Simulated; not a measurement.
AlN (honeycomb monolayer), computed twice by G0W0.

The cell holds 2 atoms: 1 Al and 1 N. Cell: a = 3.126 Å, b = 3.126 Å, c = 23.200 Å, α = 90.0°, β = 90.0°, γ = 120.0°. Vacuum lies along c.

```xyz
2
Lattice="3.1265 0.0000 0.0000 -1.5632 2.7076 0.0000 0.0000 0.0000 23.2000" Properties=species:S:1:pos:R:3
Al    0.0000    1.8051   11.6000
N     1.5632    0.9025   11.6000
```

The structure was relaxed with PBE. The runs that relaxed it are not among those shown.

The first (start PBE, 6×6×1 mesh, 62 empty bands, screening to 27 eV, PAW set soft_1 files; 4 threads of Arm Neoverse V1, shared host) gave, on its mesh: starting gap 2.90 eV, G0W0 gap 4.96 eV, mean of 1 + 4πα/V (set by the cell height) 1.35, 5.3 s.

The second gave: starting gap 2.90 eV, G0W0 gap 5.45 eV, mean of 1 + 4πα/V (set by the cell height) 1.34, 5.8 min.

What was changed in the input? Choose among start, files, mesh, bands and cutoff, frequency model or another key.

Changed: empty bands from 62 to 699 and screening cutoff (eV) from 27.0 to 135.0. The starting gap stayed, which rules out the functional and points to the GW step. Other changes could give like numbers; this is the one that was made.

Limits: not at the basis limit; coarse mesh for a sheet.

[Paths, hosts, dates, memory and timing lines, banners, echoed tables and standing remarks are left out of the program output.]

[Logs are printed without paths, hosts, clocks, repeated set-up lines and the standing remarks that a program may print on its own settings, such as how far it seeks lower states.]

[Runs of the session that timed out or met a known fault of the program may be left out.]

[Cells called generated may have been cut or substituted from an entry of the Crystallography Open Database or the Materials Project.]

[Hosts, paths, dates, database ids (printed as entryN), source tags and the programs' standing remarks are cut or masked in the printed files.]
